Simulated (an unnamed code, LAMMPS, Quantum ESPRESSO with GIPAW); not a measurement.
# From local structure to NMR parameters in Si11B4O28

The model is an amorphous boron-doped silica of 43 atoms, Si11B4O28, relaxed by DFT.

```xyz
43
Lattice="8.2634 -0.0355 -0.2327 -0.0355 8.2733 -0.2453 -0.2327 -0.2453 8.9891" Properties=species:S:1:pos:R:3 pbc="T T T"
Si    6.1475    0.6230    5.5012
Si    4.6691    0.3728    0.3039
Si    6.0402    6.5596    7.1509
Si    0.3801    1.8494    7.2863
Si    0.4569    5.0441    7.5286
Si    0.3471    5.6693    4.4502
Si    3.4184    1.6939    6.8052
Si    2.7758    4.4319    3.1985
Si    6.4544    1.5213    2.5393
Si    2.4867    6.4063    0.9198
Si    4.4137    4.3951    5.7229
B     0.4824    1.4494    1.0234
B     2.2421    1.8142    2.7079
B     6.4539    3.9707    3.9491
B     1.3134    7.8033    3.0351
O     0.6538    7.2351    4.0931
O     3.7386    1.2316    8.3303
O     0.8109    5.4601    5.9969
O     3.6099    5.0591    4.4582
O     1.5936    5.6016    8.5434
O     3.5625    3.3051    6.5770
O     7.3531    1.5744    6.0830
O     6.2871    0.6294    3.8819
O     4.5767    0.9721    5.8824
O     6.6044    3.1183    2.8878
O     1.1939    4.6547    3.4949
O     0.0436    1.0332    8.6720
O     1.8056    1.3803    6.5947
O     7.2807    5.6606    7.6931
O     7.7919    1.0814    1.7230
O     3.6022    7.5095    0.5572
O     2.0126    0.7211    3.5036
O     1.3463    7.1472    1.8237
O     3.0523    2.8210    3.1842
O     5.1804    1.2323    1.5824
O     4.8017    5.5669    6.7764
O     5.6166    7.6145    8.3092
O     3.1642    5.1983    1.8069
O     0.4156    3.4304    7.6634
O     1.6834    1.9626    1.4580
O     6.4401    7.3945    5.8087
O     7.0620    5.2055    3.9592
O     5.6809    3.6157    5.0330
```

Atoms are numbered through the whole cell, in this order.

```
atom      surroundings         further  mean bond (Å)  bridge angle (°)
 Si1                Q4       next 4 Si          1.639               146
 Si2                Q4       next 4 Si          1.621               153
 Si3                Q4       next 4 Si          1.627               141
 Si4                Q4  next 1 B, 3 Si          1.638               147
 Si5                Q4       next 4 Si          1.625               154
 Si6                Q4  next 2 B, 2 Si          1.630               137
 Si7                Q4       next 4 Si          1.641               144
 Si8                Q4  next 1 B, 3 Si          1.633               133
 Si9                Q4  next 2 B, 2 Si          1.627               144
Si10                Q4  next 1 B, 3 Si          1.626               151
Si11                Q4  next 1 B, 3 Si          1.632               136
 B12              B[3]  next 1 B, 2 Si          1.373               137
 B13              B[3]  next 2 B, 1 Si          1.375               129
 B14              B[3]       next 3 Si          1.375               134
 B15              B[3]  next 1 B, 2 Si          1.377               133
 O16   bridging B-O-Si               -          1.503               131
 O17  bridging Si-O-Si               -          1.624               147
 O18  bridging Si-O-Si               -          1.627               150
 O19  bridging Si-O-Si               -          1.637               134
 O20  bridging Si-O-Si               -          1.620               159
 O21  bridging Si-O-Si               -          1.630               141
 O22  bridging Si-O-Si               -          1.637               151
 O23  bridging Si-O-Si               -          1.623               147
 O24  bridging Si-O-Si               -          1.651               153
 O25   bridging B-O-Si               -          1.505               139
 O26  bridging Si-O-Si               -          1.628               134
 O27   bridging B-O-Si               -          1.505               137
 O28  bridging Si-O-Si               -          1.654               137
 O29  bridging Si-O-Si               -          1.627               145
 O30   bridging B-O-Si               -          1.501               148
 O31  bridging Si-O-Si               -          1.612               174
 O32    bridging B-O-B               -          1.377               132
 O33   bridging B-O-Si               -          1.505               136
 O34   bridging B-O-Si               -          1.506               129
 O35  bridging Si-O-Si               -          1.621               144
 O36  bridging Si-O-Si               -          1.627               140
 O37  bridging Si-O-Si               -          1.624               147
 O38  bridging Si-O-Si               -          1.640               135
 O39  bridging Si-O-Si               -          1.623               162
 O40    bridging B-O-B               -          1.377               127
 O41  bridging Si-O-Si               -          1.632               134
 O42   bridging B-O-Si               -          1.502               131
 O43   bridging B-O-Si               -          1.509               130
```

**Question.** What NMR parameters does DFT with PBE give for these sites (GIPAW shieldings, PAW field gradients)?

Reference lines, from the same functional and files: 29Si: δ = (307.6 − σ) / 1.246, zero at TMS, fitted to 11 measured sites in Al2Si2O5(OH)4, Al2SiO5, BaSiO3, Li2Si2O5, LiAlSi2O6, Mg3Si4O10(OH)2, Na2Si2O5, SiO2 and SrLi2SiO4 and others, with a scatter of 1.4 ppm (standard error over the points kept); 17O: δ = (263.5 − σ) / 1.182, zero at liquid water, fitted to 7 measured sites in Al2O3, Li2SO4·H2O, MgO, Na2Si2O5 and SiO2, with a scatter of 5.0 ppm (standard error over the points kept); 11B: δ = (94.1 − σ) / 0.982, zero at BF3·OEt2, fitted to 4 measured sites in BN, Ca(BH4)2, CaB2Si2O8 and Na2Al2B2O7, with a scatter of 0.19 ppm (standard error over the points kept). Those crystals were relaxed in atoms and cell by the unnamed code on the PAW set used for this model (soft_1). The σ that goes into the lines is σ_iso plus the shape term of a spherical sample, 6.9 ppm here. The silicon line rests on four-coordinate oxides alone. NaBH4 (an ordered model of a disordered phase, 8 ppm off the line) was left out of the boron fit. Of the shifts, some of 29Si (fitted from -108.5 to -68 ppm) lie beyond the fitted range, where the error can exceed the scatter.

σ_iso holds no macroscopic shape term. C_Q is for 17O and 11B.

| atom | σ_iso (ppm) | span (ppm) | δ_iso (ppm) | C_Q (MHz) | η_Q |
| --- | --- | --- | --- | --- | --- |
| Si1 | 435.8 | 21.1 | -108.4 | - | - |
| Si2 | 441.2 | 14.4 | -112.7 | - | - |
| Si3 | 430.3 | 16.5 | -104.0 | - | - |
| Si4 | 438.0 | 30.3 | -110.2 | - | - |
| Si5 | 444.3 | 13.9 | -115.3 | - | - |
| Si6 | 428.5 | 22.2 | -102.6 | - | - |
| Si7 | 435.0 | 16.6 | -107.8 | - | - |
| Si8 | 420.7 | 26.6 | -96.3 | - | - |
| Si9 | 438.1 | 19.7 | -110.2 | - | - |
| Si10 | 441.9 | 29.8 | -113.4 | - | - |
| Si11 | 427.1 | 35.5 | -101.4 | - | - |
| B12 | 75.3 | 10.5 | 12.2 | 2.52 | 0.11 |
| B13 | 72.2 | 4.5 | 15.3 | 2.49 | 0.10 |
| B14 | 74.1 | 9.0 | 13.3 | 2.60 | 0.03 |
| B15 | 73.7 | 9.1 | 13.8 | 2.58 | 0.15 |
| O16 | 169.4 | - | 73.8 | -6.02 | 0.51 |
| O17 | 199.0 | - | 48.8 | -6.28 | 0.18 |
| O18 | 208.0 | - | 41.1 | -6.43 | 0.18 |
| O19 | 200.7 | - | 47.4 | -5.78 | 0.32 |
| O20 | 228.3 | - | 23.9 | -6.83 | 0.10 |
| O21 | 206.6 | - | 42.3 | -6.16 | 0.11 |
| O22 | 210.4 | - | 39.1 | -6.97 | 0.02 |
| O23 | 216.0 | - | 34.4 | -6.44 | 0.25 |
| O24 | 201.1 | - | 47.0 | -7.30 | 0.24 |
| O25 | 177.4 | - | 67.1 | -6.32 | 0.48 |
| O26 | 195.1 | - | 52.1 | -5.40 | 0.38 |
| O27 | 179.7 | - | 65.1 | -6.41 | 0.56 |
| O28 | 200.4 | - | 47.6 | -7.02 | 0.26 |
| O29 | 210.5 | - | 39.0 | -6.25 | 0.18 |
| O30 | 184.2 | - | 61.3 | -6.91 | 0.64 |
| O31 | 219.5 | - | 31.4 | -6.79 | 0.06 |
| O32 | 146.4 | - | 93.3 | -6.24 | 0.50 |
| O33 | 171.9 | - | 71.7 | -6.31 | 0.76 |
| O34 | 179.6 | - | 65.2 | -6.03 | 0.56 |
| O35 | 212.7 | - | 37.2 | -6.19 | 0.20 |
| O36 | 212.0 | - | 37.8 | -6.03 | 0.33 |
| O37 | 209.0 | - | 40.3 | -6.30 | 0.20 |
| O38 | 204.5 | - | 44.1 | -6.15 | 0.21 |
| O39 | 212.8 | - | 37.1 | -6.75 | 0.09 |
| O40 | 135.6 | - | 102.4 | -5.80 | 0.25 |
| O41 | 195.2 | - | 52.0 | -5.89 | 0.38 |
| O42 | 176.4 | - | 67.8 | -6.35 | 0.89 |
| O43 | 158.7 | - | 82.8 | -6.03 | 0.61 |

Over the 11 sites of class Q4, δ_iso falls with the mean bridging angle, by 0.81 ppm for each degree (correlation -0.97). The shares of structural units belong to this one small cell, cooled at 100 K/ps, and are not those of a real glass; strain and the lack of motion tend to raise C_Q of tetrahedral and modifier sites. In tests on four oxide crystals this set-up gave field gradients 4 to 9 % above those of a second PAW code at oxygen, and 6 % below at Al in corundum. The response used a single k-point, (¼, ¼, ¼). In tests on three oxide cells of about 25 atoms that left errors of 1 to 3.5 ppm on Si and Al, under 1 ppm on B, Li and H and 5 to 12 ppm on O (r.m.s., against a shifted 2×2×2 mesh); other nuclei were not tested. Spans missed by up to 10 ppm on Si and Al and by tens of ppm on O, so none are given for anions.

Measured cost of this study's runs, whether or not they are used above (PBE, Si11B4O28, 43 atoms), on shared hosts:

| program | run | k-mesh | cutoff | hardware | wall time |
| --- | --- | --- | --- | --- | --- |
| unnamed code | SCF and fields at the nuclei | 2×2×2 | 420 eV | 6 threads of Intel Xeon at 2.30GHz | 17 s |

Each time is that of one step. Some steps read the files of earlier runs, which need not all be listed here.

[Logs are printed without paths, hosts, clocks, repeated set-up lines and the standing remarks that a program may print on its own settings, such as how far it seeks lower states.]

[Hosts, paths, dates, database ids (printed as entryN), source tags and the programs' standing remarks are cut or masked in the printed files.]

[Where a shifted k mesh is named, it is that of the shielding runs; field gradients and relaxations by the unnamed code can have run on the unshifted mesh.]

[This study's Quantum ESPRESSO runs used a patched development version (8.0dev).]
